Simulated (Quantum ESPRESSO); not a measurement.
# ZnCu: valence-band photoemission

Wanted: projected DOS of ZnCu, weighted into photoemission and X-ray emission spectra, at several levels of theory.

Main program and level: Quantum ESPRESSO 7.5; DFT, LDA, plane waves, ultrasoft GBRV pseudopotentials, scalar-relativistic, in the first sound run; inputs show where later runs differ.

## Step 1: Set-up

Symmetry: Pm-3m, No. 221, cubic system. Conventional cell: a = 2.945 Å, b = 2.945 Å, c = 2.945 Å, α = 90.00°, β = 90.00°, γ = 90.00°. Nearest to Zn lie 8 Cu at 2.55 Å. Nearest to Cu lie 8 Zn at 2.55 Å. Farther neighbours are not listed.

## Step 2: The base run: self-consistent run

First the self-consistent run; potential, DOS and bands follow from it in later steps.

Contents of scf.in:

```
&control
  calculation = 'scf'
  prefix = 'pes'
  outdir = './tmp'
  pseudo_dir = './pp'
  tprnfor = .true.
  tstress = .true.
/
&system
  ibrav = 0
  nat = 2
  ntyp = 2
  ecutwfc = 40.0
  ecutrho = 200.0
  occupations = 'smearing'
  nbnd = 28
  smearing = 'fd'
  degauss = 0.00367
/
&electrons
  conv_thr = 1.2e-08
  mixing_beta = 0.5
  electron_maxstep = 120
/
ATOMIC_SPECIES
Zn 65.3800 zn_lda_v1.uspp.F.UPF
Cu 63.5460 cu_lda_v1.2.uspp.F.UPF
CELL_PARAMETERS angstrom
 2.945000000 0.000000000 0.000000000
 0.000000000 2.945000000 0.000000000
 0.000000000 0.000000000 2.945000000
ATOMIC_POSITIONS crystal
Zn 0.500000000 0.500000000 0.500000000
Cu 0.000000000 0.000000000 0.000000000
K_POINTS automatic
14 14 14 0 0 0
```

Command:

```bash
$ OMP_NUM_THREADS=1 mpirun -n 4 pw.x -nk 4 -in scf.in > scf.out
```

Output:

```text
Program PWSCF v.7.5 starts

     This program is part of the open-source Quantum ESPRESSO suite
     for quantum simulation of materials; please cite
         "P. Giannozzi et al., J. Phys.:Condens. Matter 21 395502 (2009);
         "P. Giannozzi et al., J. Phys.:Condens. Matter 29 465901 (2017);
         "P. Giannozzi et al., J. Chem. Phys. 152 154105 (2020);
          URL
     in publications or presentations arising from this work. More details at

     Parallel version (MPI & OpenMP), running on       4 processor cores
     Number of MPI processes:                 4
     Threads/MPI process:                     1

     MPI processes distributed on     1 nodes
     349318 MiB available memory on the printing compute node when the environment starts

     Current dimensions of program PWSCF are:
     Max number of different atomic species (ntypx) = 10
     Max number of k-points (npk) =  40000
     Max angular momentum in pseudopotentials (lmaxx) =  4
     Message from routine setup:
     using ibrav=0 with symmetry is DISCOURAGED, use correct ibrav instead

     K-points division:     npool     =       4
     Subspace diagonalization in iterative solution of the eigenvalue problem:
     a serial algorithm will be used

     G-vector sticks info
     --------------------
     sticks:   dense  smooth     PW     G-vecs:    dense   smooth      PW
     Sum         489     401    137                 8217     5887    1141

     Using Slab Decomposition

     bravais-lattice index     =            0
     lattice parameter (alat)  =       5.5652  a.u.
     unit-cell volume          =     172.3664 (a.u.)^3
     number of atoms/cell      =            2
     number of atomic types    =            2
     number of electrons       =        39.00
     number of Kohn-Sham states=           28
     kinetic-energy cutoff     =      40.0000  Ry
     charge density cutoff     =     200.0000  Ry
     scf convergence threshold =      1.2E-08
     mixing beta               =       0.5000
     number of iterations used =            8  plain     mixing
     Exchange-correlation= SLA  PZ   NOGX NOGC
                           (   1   1   0   0   0   0   0)

     celldm(1)=   5.565243  celldm(2)=   0.000000  celldm(3)=   0.000000
     celldm(4)=   0.000000  celldm(5)=   0.000000  celldm(6)=   0.000000

     crystal axes: (cart. coord. in units of alat)
               a(1) = (   1.000000   0.000000   0.000000 )
               a(2) = (   0.000000   1.000000   0.000000 )
               a(3) = (   0.000000   0.000000   1.000000 )

     reciprocal axes: (cart. coord. in units 2 pi/alat)
               b(1) = (  1.000000  0.000000  0.000000 )
               b(2) = (  0.000000  1.000000  0.000000 )
               b(3) = (  0.000000  0.000000  1.000000 )

     PseudoPot. # 1 for Zn read from file:
     ./pp/zn_lda_v1.uspp.F.UPF
     Pseudo is Ultrasoft, Zval = 20.0
     Generated by new atomic code, or converted to UPF format
     Using radial grid of  943 points,  6 beta functions with:
                l(1) =   0
                l(2) =   0
                l(3) =   1
                l(4) =   1
                l(5) =   2
                l(6) =   2
     Q(r) pseudized with  8 coefficients,  rinner =    1.100   1.100   1.100
                                                       1.100   1.100

     PseudoPot. # 2 for Cu read from file:
     ./pp/cu_lda_v1.2.uspp.F.UPF
     Pseudo is Ultrasoft + core correction, Zval = 19.0
     Generated by new atomic code, or converted to UPF format
     Using radial grid of  867 points,  6 beta functions with:
                l(1) =   0
                l(2) =   0
                l(3) =   1
                l(4) =   1
                l(5) =   2
                l(6) =   2
     Q(r) pseudized with  8 coefficients,  rinner =    1.150   1.150   1.150
                                                       1.150   1.150

     atomic species   valence    mass     pseudopotential
     Zn               20.00    65.38000     Zn( 1.00)
     Cu               19.00    63.54600     Cu( 1.00)

     48 Sym. Ops., with inversion, found

   Cartesian axes

     site n.     atom                  positions (alat units)
         1        Zn     tau(   1) = (   0.5000000   0.5000000   0.5000000  )
         2        Cu     tau(   2) = (   0.0000000   0.0000000   0.0000000  )

     number of k points=   120  Fermi-Dirac smearing, width (Ry)=  0.0037

     Number of k-points >= 100: set verbosity='high' to print them.

     Dense  grid:     8217 G-vectors     FFT dimensions: (  25,  25,  25)

     Smooth grid:     5887 G-vectors     FFT dimensions: (  24,  24,  24)

     Estimated max dynamical RAM per process >      23.49 MB

     Estimated total dynamical RAM >      87.96 MB

     Initial potential from superposition of free atoms

     starting charge      37.9999, renormalised to      39.0000
     Starting wfcs are   26 randomized atomic wfcs +    2 random wfcs

     total cpu time spent up to now is        0.6 secs

     per-process dynamical memory:    23.7 Mb

     Self-consistent Calculation

     iteration #  1     ecut=    40.00 Ry     beta= 0.50
     Davidson diagonalization with overlap
     ethr =  1.00E-02,  avg # of iterations =  5.2

     total cpu time spent up to now is        1.6 secs

     total energy              =    -859.52255410 Ry
     estimated scf accuracy    <       9.07171668 Ry

     iteration #  2     ecut=    40.00 Ry     beta= 0.50
     Davidson diagonalization with overlap
     ethr =  1.00E-02,  avg # of iterations =  2.5

     total cpu time spent up to now is        2.4 secs

     total energy              =    -862.53843995 Ry
     estimated scf accuracy    <      15.28061080 Ry

     iteration #  3     ecut=    40.00 Ry     beta= 0.50
     Davidson diagonalization with overlap
     ethr =  1.00E-02,  avg # of iterations =  2.1

     total cpu time spent up to now is        3.1 secs

     total energy              =    -864.71739960 Ry
     estimated scf accuracy    <       3.33535004 Ry

     iteration #  4     ecut=    40.00 Ry     beta= 0.50
     Davidson diagonalization with overlap
     ethr =  8.55E-03,  avg # of iterations =  1.1

     total cpu time spent up to now is        3.7 secs

     total energy              =    -864.78783969 Ry
     estimated scf accuracy    <       0.55882561 Ry

     iteration #  5     ecut=    40.00 Ry     beta= 0.50
     Davidson diagonalization with overlap
     ethr =  1.43E-03,  avg # of iterations =  2.0

     total cpu time spent up to now is        4.4 secs

     total energy              =    -864.78687899 Ry
     estimated scf accuracy    <       0.12782757 Ry

     iteration #  6     ecut=    40.00 Ry     beta= 0.50
     Davidson diagonalization with overlap
     ethr =  3.28E-04,  avg # of iterations =  2.2

     total cpu time spent up to now is        5.0 secs

     total energy              =    -864.80192700 Ry
     estimated scf accuracy    <       0.03010911 Ry

     iteration #  7     ecut=    40.00 Ry     beta= 0.50
     Davidson diagonalization with overlap
     ethr =  7.72E-05,  avg # of iterations =  1.6

     total cpu time spent up to now is        5.7 secs

     total energy              =    -864.79829085 Ry
     estimated scf accuracy    <       0.01128327 Ry

     iteration #  8     ecut=    40.00 Ry     beta= 0.50
     Davidson diagonalization with overlap
     ethr =  2.89E-05,  avg # of iterations =  2.5

     total cpu time spent up to now is        6.4 secs

     total energy              =    -864.80021129 Ry
     estimated scf accuracy    <       0.00023750 Ry

     iteration #  9     ecut=    40.00 Ry     beta= 0.50
     Davidson diagonalization with overlap
     ethr =  6.09E-07,  avg # of iterations =  3.5

     total cpu time spent up to now is        7.2 secs

     total energy              =    -864.80020394 Ry
     estimated scf accuracy    <       0.00016878 Ry

     iteration # 10     ecut=    40.00 Ry     beta= 0.50
     Davidson diagonalization with overlap
     ethr =  4.33E-07,  avg # of iterations =  2.0

     total cpu time spent up to now is        7.9 secs

     total energy              =    -864.80022611 Ry
     estimated scf accuracy    <       0.00002405 Ry

     iteration # 11     ecut=    40.00 Ry     beta= 0.50
     Davidson diagonalization with overlap
     ethr =  6.17E-08,  avg # of iterations =  1.1

     total cpu time spent up to now is        8.4 secs

     total energy              =    -864.80022759 Ry
     estimated scf accuracy    <       0.00000180 Ry

     iteration # 12     ecut=    40.00 Ry     beta= 0.50
     Davidson diagonalization with overlap
     ethr =  4.62E-09,  avg # of iterations =  2.1

     total cpu time spent up to now is        9.1 secs

     total energy              =    -864.80022776 Ry
     estimated scf accuracy    <       0.00000011 Ry

     iteration # 13     ecut=    40.00 Ry     beta= 0.50
     Davidson diagonalization with overlap
     ethr =  2.70E-10,  avg # of iterations =  2.1

     total cpu time spent up to now is        9.7 secs

     End of self-consistent calculation

     Number of k-points >= 100: set verbosity='high' to print the bands.

     the Fermi energy is    15.2667 ev

!    total energy              =    -864.80022778 Ry
     estimated scf accuracy    <          1.0E-09 Ry
     smearing contrib. (-TS)   =      -0.00021023 Ry
     internal energy E=F+TS    =    -864.80001754 Ry

     The total energy is F=E-TS. E is the sum of the following terms:
     one-electron contribution =    -613.51922950 Ry
     hartree contribution      =     325.99586019 Ry
     xc contribution           =     -79.78633167 Ry
     ewald contribution        =    -497.49031656 Ry

     convergence has been achieved in  13 iterations

     Forces acting on atoms (cartesian axes, Ry/au):

     atom    1 type  1   force =     0.00000000    0.00000000    0.00000000
     atom    2 type  2   force =     0.00000000    0.00000000    0.00000000

     Total force =     0.000000     Total SCF correction =     0.000000

     Computing stress (Cartesian axis) and pressure

          total   stress  (Ry/bohr**3)                   (kbar)     P=      -98.50
  -0.00066962   0.00000000   0.00000000          -98.50        0.00        0.00
   0.00000000  -0.00066962   0.00000000            0.00      -98.50        0.00
   0.00000000   0.00000000  -0.00066962            0.00        0.00      -98.50

     XML data file, charge density, pseudopotentials, collected wavefunctions

     Called by init_run:

     Called by electrons:

     Called by c_bands:

     Called by *egterg:

     Called by h_psi:
                                        0.00s GPU  (    1324 calls)

     General routines

     Parallel routines

=------------------------------------------------------------------------------=
   JOB DONE.
=------------------------------------------------------------------------------=
```

Elapsed: 11 s, on 4 MPI ranks of Arm Neoverse V2, shared host.

Numbers from this step:

```
free energy  : -11766.2065 eV
Fermi energy : 15.27 eV
pressure     : -9.85 GPa
```

The run ends at a pressure of -9.85 GPa.

(Continued in part 2 of 18.)

[Logs are printed without paths, hosts, clocks, repeated set-up lines and the standing remarks that a program may print on its own settings, such as how far it seeks lower states.]

[Hosts, paths, dates, database ids (printed as entryN), source tags and the programs' standing remarks are cut or masked in the printed files.]

[Maps of the electrostatic potential energy from the unnamed code leave out the sawtooth potential of an applied field or a dipole correction, so their vacuum need not be flat; work functions include it.]

[Peak lists hold at most the 14 tallest peaks of each spectrum; further lines can be left out.]
